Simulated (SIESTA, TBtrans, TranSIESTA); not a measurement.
# Green-function transport: 3 Mo atoms in a Cu chain (relaxed at zero bias, lead layers held), part 5 of 5

Aim: the current through 3 Mo atoms in a Cu chain (relaxed at zero bias, lead layers held) as the bias grows, with the potential solved under bias. The current runs along the third cell vector; the first and last atoms are layers of the leads.

SIESTA 5.4.2, TranSIESTA 5.4.2 and TBtrans 5.4.2; PBEsol, numerical atomic orbitals (DZP), PseudoDojo norm-conserving files converted to PSML; Green functions with half-infinite leads (the session's first sound run).

So far, transmission at the Fermi level: step 5 (T(E) at 0 V, case first run) 0.998; step 7 (bias -0.3 V) 1.00; step 9 (bias -0.6 V) 1.000; step 12 (bias -0.9 V) 0.999.

In doubt: a PseudoDojo file used here is known to give poor structures and forces, which bears on pressures, cells, forces and phonons.

### Step 15. The junction at zero bias: xc = "BLYP" and pseudo = "spms-pbe-1.0"

This step: BLYP, numerical atomic orbitals (DZP), SPMS norm-conserving files converted to PSML; open system by non-equilibrium Green functions (TranSIESTA 5.4.2).

Changed here: functional BLYP, files spms-pbe-1.0. The functional moves the levels of the channel against the Fermi level. The electrode was run again at this level first.

File DEV.fdf:

```
SystemLabel DEV
NumberOfAtoms 15
NumberOfSpecies 2
%block ChemicalSpeciesLabel
  1 29 Cu
  2 42 Mo
%endblock ChemicalSpeciesLabel
LatticeConstant 1.0 Ang
%block LatticeVectors
  9.000000 0.000000 0.000000
  0.000000 9.000000 0.000000
  0.000000 0.000000 34.303200
%endblock LatticeVectors
AtomicCoordinatesFormat Ang
%block AtomicCoordinatesAndAtomicSpecies
  4.500000 4.500000 1.150000 1
  4.500000 4.500000 3.450000 1
  4.500000 4.500000 5.750000 1
  4.500000 4.500000 8.050000 1
  4.500000 4.500000 10.290889 1
  4.500000 4.500000 12.561663 1
  4.500000 4.500000 14.984759 2
  4.500000 4.500000 17.151583 2
  4.500000 4.500000 19.318438 2
  4.500000 4.500000 21.741543 1
  4.500000 4.500000 24.012311 1
  4.500000 4.500000 26.253200 1
  4.500000 4.500000 28.553200 1
  4.500000 4.500000 30.853200 1
  4.500000 4.500000 33.153200 1
%endblock AtomicCoordinatesAndAtomicSpecies
XC.Functional GGA
XC.Authors BLYP
PAO.BasisSize DZP
PAO.EnergyShift 0.01 Ry
PAO.SplitNorm 0.15
Mesh.Cutoff 300 Ry
ElectronicTemperature 300 K
Spin non-polarized
MaxSCFIterations 200
SCF.MustConverge true
SCF.DM.Tolerance 0.002
SCF.H.Tolerance 0.03 eV
TS.SCF.DM.Tolerance 0.0001
TS.SCF.H.Tolerance 2.205e-04 Ry
SCF.Mixer.Method Pulay
SCF.Mixer.Weight 0.1
SCF.Mixer.History 10
WriteMullikenPop 1
%block kgrid.MonkhorstPack
  1 0 0 0.0
  0 1 0 0.0
  0 0 5 0.0
%endblock kgrid.MonkhorstPack
%block TS.Elecs
  Left
  Right
%endblock TS.Elecs
%block TS.Elec.Left
  HS ELEC.TSHS
  DM-init bulk
  chemical-potential Left
  semi-inf-direction -A3
  electrode-position 1
  bulk true
  Eta 0.0001 eV
  Out-of-core true
  tbt.Out-of-core false
%endblock TS.Elec.Left
%block TS.Elec.Right
  HS ELEC.TSHS
  DM-init bulk
  chemical-potential Right
  semi-inf-direction +A3
  electrode-position end -1
  bulk true
  Eta 0.0001 eV
  Out-of-core true
  tbt.Out-of-core false
%endblock TS.Elec.Right
%block TS.ChemPots
  Left
  Right
%endblock TS.ChemPots
%block TS.ChemPot.Left
  mu V/2
  contour.eq
    begin
      C-Left
      T-Left
    end
%endblock TS.ChemPot.Left
%block TS.Contour.C-Left
  part circle
  from -130.0 eV + V/2 to -10 kT + V/2
  points 40
  method g-legendre
%endblock TS.Contour.C-Left
%block TS.Contour.T-Left
  part tail
  from prev to inf
  points 10
  method g-fermi
%endblock TS.Contour.T-Left
%block TS.ChemPot.Right
  mu -V/2
  contour.eq
    begin
      C-Right
      T-Right
    end
%endblock TS.ChemPot.Right
%block TS.Contour.C-Right
  part circle
  from -130.0 eV - V/2 to -10 kT - V/2
  points 40
  method g-legendre
%endblock TS.Contour.C-Right
%block TS.Contour.T-Right
  part tail
  from prev to inf
  points 10
  method g-fermi
%endblock TS.Contour.T-Right
TS.Elecs.Neglect.Principal true
TS.Contours.Eq.Pole 2.5 eV
%block TS.Contours.nEq
  neq
%endblock TS.Contours.nEq
%block TS.Contour.nEq.neq
  part line
  from -|V|/2 - 5 kT to |V|/2 + 5 kT
  delta 0.02 eV
  method mid-rule
%endblock TS.Contour.nEq.neq
SaveElectrostaticPotential true
DM.UseSaveDM true
SolutionMethod transiesta
TS.Voltage 0 eV
TS.SCF.dQ.Converge false
TS.Contours.nEq.Eta 0.005 eV
```

Started as:

```
OMP_NUM_THREADS=1 mpirun -n 4 siesta DEV.fdf > main.v0.scf0.out
```

What it wrote:

```text
[...]
initatomlists: Number of atoms, orbitals, and projectors:     15   285   270
siesta: k-grid: Number of k-points = 3
ts: Voltage                                         =    0.0000 Volts
Attempting to read DM, EDM from TSDE file... Failed...
Attempting to read DM from file... Failed...
InitMesh: MESH = 96 x 96 x 360 = 3317760
[...]
iscf     Eharris(eV)        E_KS(eV)     FreeEng(eV)     dDmax    Ef(eV) dHmax(eV)
[...]
ts-scf:   17   -70383.999338   -70384.010606   -70384.010606  0.000691 -3.677338  0.014749
[...]
ts-q:   117.580    75.510     0.465    75.510     0.465  0.196E-01
ts-scf:   20   -70384.005557   -70384.005780   -70384.005780  0.000029 -3.677338  0.000420
[...]
SCF Convergence by DM+H criterion
max |DM_out - DM_in|         :     0.0000289416
max |H_out - H_in|      (eV) :     0.0004197477
     Q(TS) - Q(dev)          :     0.0195952901
SCF cycle converged after 20 iterations
Total charge                  [Q]  :    270.01960
Excess charge                [dQ]  :  1.95953E-02
siesta:         Total =  -65217.432829
siesta:         Fermi =      -3.677338
dhscf: Vacuum level (max, mean) =    0.201423    0.004493 eV
Job completed
```

The job ended after 56 s (4 MPI ranks of Arm Neoverse V1, shared host; peak memory 1.1 GiB).

Numbers from this step:

| Quantity | Value |
| --- | --- |
| excess charge of the open region | 0.0196 e |

The open region is not held to a fixed charge; it ends 0.020 electron over neutrality, which is small. The pseudopotentials were made with another functional than this run's, and the program warns of it.

### Step 16. Transmission at zero bias: xc = "BLYP" and pseudo = "spms-pbe-1.0"

This step: BLYP, numerical atomic orbitals (DZP), SPMS norm-conserving files converted to PSML; open system by non-equilibrium Green functions (TBtrans 5.4.2).

File TBT.fdf:

```
TS.Voltage 0 eV
%block TBT.k
  1 0 0 0.0
  0 1 0 0.0
  0 0 1 0.0
%endblock TBT.k
%block TBT.Contour.line
  from -2.0125 eV to 2.0125 eV
  delta 0.025 eV
  method mid-rule
%endblock TBT.Contour.line
TBT.T.Bulk true
TBT.DOS.Gf true
TBT.T.Eig 3
TBT.Elecs.Eta 0.0001 eV
TBT.DOS.A true
TBT.Current.Orb true
%include DEV.fdf
```

Started as:

```
OMP_NUM_THREADS=1 mpirun -n 4 tbtrans TBT.fdf > main.v0.tbt0.out
```

What it wrote:

```text
[set-up: chosen lines alone; mixer, timer, moment and ruler lines and repeats of a warning are left out throughout]
                           *  WELCOME TO TBtrans  *
reinit: Reading from file TBT.fdf
reinit: System Label: DEV
tbt: Number of transport k-points = 1
tbt: Electronic temperature (reference)             =  300.0000 K
tbt: No applied bias
tbt:           >> Electrodes <<
tbt: >> Left
tbt:   Chemical shift                               =    0.000000 eV
tbt:   Electronic temperature                       =  300.000000 K
[...]
tbt:   Chemical shift                               =    0.000000 eV
tbt:   Electronic temperature                       =  300.000000 K
tbt:   Electrode self-energy imaginary Eta          =  0.1000E-03 eV
ts:              >> TBtrans contour <<
 Left principal cell is perfect!
 Right principal cell is perfect!
Region (7): [A]-device
  [ 5 -- 11 ]
  [ 1 -- 4 ]
  [ 5 -- 7 ]
  [ 12 -- 15 ]
  [ 9 -- 11 ]
Region (3): [TRI] device region
tbt: [memory] sum of electrode and sparse: 1.272 MB
tbt: Estimated file size of DEV.TBT.nc: 7.299 MB
[...]
Currents (ensure entire Fermi function window):
Left -> Right, V [V] / I [A]:  0.00000     V /  0.00000     A
Left -> Right, V [V] / P [W]:  0.00000     V /  0.00000     W
```

The job ended after 2.8 s (4 MPI ranks; peak memory 0.2 GiB).

Numbers from this step:

| Item | Value |
| --- | --- |
| transmission at the Fermi level | 0.9998 |
| conductance | 1.471 G₀ |
| thermopower | 60.43 μV/K |

One spin. Table of transmission by energy, zero at the Fermi level:

| energy (eV) | transmission |
| --- | --- |
| -2.000 | 0.790 |
| -1.900 | 0.715 |
| -1.800 | 0.634 |
| -1.700 | 0.539 |
| -1.600 | 0.446 |
| -1.500 | 0.945 |
| -1.450 | 1.10 |
| -1.400 | 0.224 |
| -1.300 | 0.146 |
| -1.200 | 0.135 |
| -1.100 | 0.140 |
| -1.000 | 0.753 |
| -0.900 | 1.04 |
| -0.800 | 1.16 |
| -0.700 | 1.24 |
| -0.600 | 1.34 |
| -0.500 | 1.52 |
| -0.400 | 1.87 |
| -0.300 | 2.44 |
| -0.200 | 2.96 |
| -0.150 | 3.01 |
| -0.100 | 2.88 |
| 0.000 | 1.000 |
| 0.100 | 0.996 |
| 0.200 | 0.995 |
| 0.300 | 0.997 |
| 0.375 | 0.997 |
| 0.400 | 0.997 |
| 0.500 | 0.997 |
| 0.600 | 0.996 |
| 0.700 | 0.994 |
| 0.800 | 0.991 |
| 0.900 | 0.986 |
| 1.000 | 0.980 |
| 1.100 | 0.973 |
| 1.200 | 0.963 |
| 1.300 | 0.951 |
| 1.400 | 0.936 |
| 1.500 | 0.919 |
| 1.600 | 0.899 |
| 1.700 | 0.875 |
| 1.800 | 0.845 |
| 1.900 | 0.807 |
| 2.000 | 0.752 |

The conductance is 1.47 G0, 3.0 % over that of the case first run. That is a thermal mean; T at the Fermi level itself gives 1.000 G0.

### Step 17. The I-V curve, case functional BLYP, files spms-pbe-1.0

This step: BLYP, numerical atomic orbitals (DZP), SPMS norm-conserving files converted to PSML; open system by non-equilibrium Green functions (SIESTA post-processed).

Current through one cell, both spins against bias:

| bias (V) | self-consistent (μA) | from the zero-bias transmission (μA) |
| --- | --- | --- |
| 0.000 | 0 | 0 |
| -0.300 | -23.9 | -39.6 |
| -0.600 | -46.6 | -82.8 |

### Step 18. What came out

| Quantity | Value |
| --- | --- |
| conductance, first run | 1.43 G₀ |
| conductance, functional BLYP, files spms-pbe-1.0 | 1.47 G₀ |
| largest force component left on a free atom in the relaxation shown, at its settings | 0.0259 eV/Å |
| current at -0.9 V, first run | -69.6 μA |
| current at -0.6 V, functional BLYP, files spms-pbe-1.0 | -46.6 μA |

What this shows: The junction conducts 1.43 G0 at zero bias and carries -69.6 μA at -0.9 V. In the case first run the junction passes 79 % of what the lead's channels allow (their thermal mean is 1.80). A band edge or a sharp feature lies within a few thermal energies of the Fermi level, so the conductance differs from T(E_F), and it and the thermopower move with small shifts of the levels. At -0.9 V the self-consistent current is 0.57 times what the zero-bias transmission gives. No spin polarisation was allowed, although thin structures of Mo can carry moments. A band edge of the lead lies within 0.04 eV of the Fermi level in the cases first run and functional BLYP, files spms-pbe-1.0, so small shifts move those values. The leads are evenly spaced chains of single atoms, an idealisation: real ones can dimerise or buckle, and some carry moments. Of the session's 19 records, 5 are not shown: repeated electrode runs and relaxations, cycles of the same form as earlier ones, some side tests of settings, or summaries that rest on unsound runs.

[Logs are printed without paths, hosts, clocks, repeated set-up lines and the standing remarks that a program may print on its own settings, such as how far it seeks lower states.]

[Hosts, paths, dates, database ids (printed as entryN), source tags and the programs' standing remarks are cut or masked in the printed files.]

[The hand estimate by Mott's formula is printed only where it lies within 25 % of the full integral.]
